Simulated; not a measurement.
# GaN (honeycomb monolayer): the gap up the ladder of methods

Aim: the gap of GaN (honeycomb monolayer) at several levels of theory on one structure, with the time that each takes.

Method: density functionals, hybrids and G0W0, plane waves, PAW.

This is a report of a sequence of runs, with most program output left out.

### Step 1. The starting structure

The cell holds 2 atoms: 1 Ga and 1 N. Its edges and angles: a = 3.207 Å, b = 3.207 Å, c = 23.200 Å, α = 90.0°, β = 90.0°, γ = 120.0°. Vacuum lies along c.

The structure was relaxed with PBE-D3(BJ). The runs that relaxed it are not among those shown. The Coulomb interaction is cut off across the vacuum.

### Step 2. PBE on the 9×9×1 mesh

The cheap functional maps the bands first; the places of the edges decide which points the dearer methods must see.

This step: DFT, PBE, plane waves, PAW; PAW set soft_1.

input.yaml

```yaml
crystal:
  lattice:
    - [3.2065914218, 0.0, 0.0]
    - [-1.6032957109, 2.7769896309, 0.0]
    - [0.0, 0.0, 23.2]
  atoms:
    - { symbol: Ga, position: [0.3333333333, 0.6666666667, 0.5] }
    - { symbol: "N", position: [0.6666666667, 0.3333333333, 0.5] }
  periodic: [true, true, false]
kpoints:
  mp_grid: { grid: [9, 9, 1] }
  band_path:
    path:
      - [0, 0, 0]
      - [0.5, 0, 0]
      - [0.3333333333333, 0.3333333333333, 0]
      - [0, 0, 0]
    npoints: 10
hamiltonian:
  xc: pbe
  pseudopotentials: { kind: paw, paw: { folder: soft_1 } }
scf:
  occupations: { method: fermi_dirac, width: 0.02 }
  n_extra_bands: 4
output:
  eigenvalues: true
  write_density: true
  write_potential: true
  elf: true
  volumetric_format: npy
```

Started as:

```sh
dft run input.yaml --threads 4 --pin off --max-ram 17510MiB --backend cpu --events-out ev --progress --plain --runs-dir out
```

Wall time 1.8 s (4 threads of Arm Neoverse V2, shared host); peak memory 0.4 GiB; 6.3 s of CPU time.

Numbers from this step:

| Property | Result |
| --- | --- |
| filled bands | 9 |
| gap | 2.186 eV |
| valence top at | K |
| conduction bottom at | Γ |
| least direct gap | 2.472 eV |
| cell height | 23.2 Å |
| thickness between outer atoms | 0 Å |
| ionisation potential (top face) | 5.292 eV |
| electron affinity (top face) | 3.106 eV |

The gap is indirect, with the least direct gap 0.29 eV higher.

### Step 3. PBE+SOC on the 9×9×1 mesh

Spin-orbit coupling can split or shift the edges; a non-collinear run measures by how much.

This step: DFT, PBE with spin-orbit coupling, plane waves, PAW; PAW set soft_1.

input.yaml

```yaml
crystal:
  lattice:
    - [3.2065914218, 0.0, 0.0]
    - [-1.6032957109, 2.7769896309, 0.0]
    - [0.0, 0.0, 23.2]
  atoms:
    - { symbol: Ga, position: [0.3333333333, 0.6666666667, 0.5] }
    - { symbol: "N", position: [0.6666666667, 0.3333333333, 0.5] }
  periodic: [true, true, false]
kpoints:
  mp_grid: { grid: [9, 9, 1] }
  band_path:
    path: [[0.0, 0.0, 0.0], [0.5, 0.0, 0.0], [0.3333333333, 0.3333333333, 0.0]]
    npoints: 1
hamiltonian:
  xc: pbe
  pseudopotentials: { kind: paw_fr, paw: { folder: soft_1 } }
scf:
  occupations: { method: fixed }
  n_extra_bands: 8
magnetization:
  noncollinear: true
  spin_orbit: true
output:
  eigenvalues: true
```

Elapsed: 5 s, on 4 threads; peak memory 0.8 GiB; 18 s of CPU time.

Numbers from this step:

```
gap                             : 2.183 eV
valence top at                  : K
conduction bottom at            : Γ
least direct gap                : 2.467 eV
cell height                     : 23.2 Å
thickness between outer atoms   : 0 Å
ionisation potential (top face) : 5.288 eV
electron affinity (top face)    : 3.105 eV
```

The gap is that of PBE.

### Step 4. HSE06 on the 6×6×1 mesh

The screened hybrid is the usual rung above semilocal functionals: a quarter of exact exchange, cut off beyond a few ångström.

This step: DFT, HSE06, plane waves, PAW; PAW set soft_1.

input.yaml, the sections that differ from step 3:

```yaml
kpoints:
  mp_grid: { grid: [6, 6, 1] }
  band_path:
    path: [[0.0, 0.0, 0.0], [0.5, 0.0, 0.0], [0.3333333333, 0.3333333333, 0.0]]
    npoints: 1
hamiltonian:
  xc: hse06
  pseudopotentials: { kind: paw, paw: { folder: soft_1 } }
scf:
  occupations: { method: fixed }
  n_extra_bands: 4
# crystal, output: as in step 3
# magnetization: removed
```

Wall time 20 s (4 threads); peak memory 2 GiB; 73 s of CPU time.

This step gave:

| Property | Result |
| --- | --- |
| gap | 3.437 eV |
| valence top at | K |
| conduction bottom at | Γ |
| least direct gap | 3.677 eV |
| ionisation potential (top face) | 5.999 eV |
| electron affinity (top face) | 2.562 eV |

The gap stands +1.25 eV against PBE.

### Step 5. G0W0@PBE, 6×6×1 mesh, 245 empty bands, screening to 65 eV, PAW set soft_1 files

G0W0 replaces the xc potential by the self-energy, built once from these orbitals. Only a window of levels is corrected, while the sums run over the empty bands that the input names. This step takes PAW set soft_1 files.

This step: G0W0 on PBE, plane waves, PAW; PAW set soft_1.

input.yaml

```yaml
crystal:
  lattice:
    - [3.2065914218, 0.0, 0.0]
    - [-1.6032957109, 2.7769896309, 0.0]
    - [0.0, 0.0, 23.2]
  atoms:
    - { symbol: Ga, position: [0.3333333333, 0.6666666667, 0.5] }
    - { symbol: "N", position: [0.6666666667, 0.3333333333, 0.5] }
  periodic: [true, true, false]
kpoints:
  mp_grid: { grid: [6, 6, 1] }
hamiltonian:
  xc: pbe
  pseudopotentials: { kind: paw, paw: { folder: soft_1 } }
scf:
  occupations: { method: fixed }
  convergence: { dr2_threshold: 1.0e-10 }
gw:
  n_empty_bands: 245
  ecut_chi: 65.0
  qp_bands: [v2, c2]
  qp_kpoints: band_edges
  screening: { model: contour_deformation }
```

Wall time 30 s (4 threads); peak memory 1.5 GiB; 1.9 min of CPU time.

Numbers from this step:

- bands summed: 254
- plane waves in the screening matrix: 235
- G0W0 gap on the mesh: 4.096 eV
- k of the valence top: 0.3333, 0.3333, 0
- k of the conduction bottom: 0, 0, 0
- starting gap on the mesh: 2.185 eV
- least direct G0W0 gap on the computed points: 4.366 eV

The gap on the mesh goes from 2.18 eV to 4.10 eV, a correction of +1.91 eV. Between the two edge states, bare exchange in place of the xc potential would open the gap by 7.85 eV, and correlation takes back 5.94 eV.

### Step 6. Gap and cost by level

Times are wall times on 4 threads of Arm Neoverse V2, shared host, good to a factor of about two. G0W0 rows are gaps on the mesh, lowered by the amount that the mesh misses the start's edges, a rough step that assumes the same correction there, and left as they are where G0W0 moved an edge. Each GW time includes its own self-consistent start, and the row with a band path holds that path's cost.

```csv
level,mesh,"empty bands, cutoff",gap (eV),least direct gap (eV),time
PBE,9×9×1,-,2.19,2.47,1.8 s
PBE+SOC,9×9×1,-,2.18,2.47,5 s
HSE06,6×6×1,-,3.44,3.68,20 s
G0W0@PBE,6×6×1,"245, 65 eV",4.10,-,30 s
```

### Step 7. Summary of results

* PBE: 2.19 eV
* PBE+SOC: 2.18 eV
* HSE06: 3.44 eV
* G0W0@PBE: 4.10 eV (254 bands)
* how G0W0 is read: gap on the mesh, lowered by the amount that the mesh misses the start's edges, a rough step that assumes the same correction there
* known limits: not at the basis limit; coarse mesh for a sheet; no spin-orbit coupling

In words: No functional comes within 0.25 eV of G0W0@PBE. Of the functionals, HSE06 lies nearest G0W0@PBE (−0.66 eV). Spin-orbit coupling changes the PBE gap by −0.003 eV; only rows marked SOC hold it. Bands and cutoff are finite, so the gap is not at the basis limit. The miss can reach some tenths of an eV and take either sign; the mesh is an error of its own. The mesh in the plane is coarse for a sheet; gap and any exciton binding can still move on denser ones.

[Paths, hosts, dates, memory and timing lines, banners, echoed tables and standing remarks are left out of the program output.]

[Logs are printed without paths, hosts, clocks, repeated set-up lines and the standing remarks that a program may print on its own settings, such as how far it seeks lower states.]

[Runs of the session that timed out or met a known fault of the program may be left out.]

[Cells called generated may have been cut or substituted from an entry of the Crystallography Open Database or the Materials Project.]

[Hosts, paths, dates, database ids (printed as entryN), source tags and the programs' standing remarks are cut or masked in the printed files.]
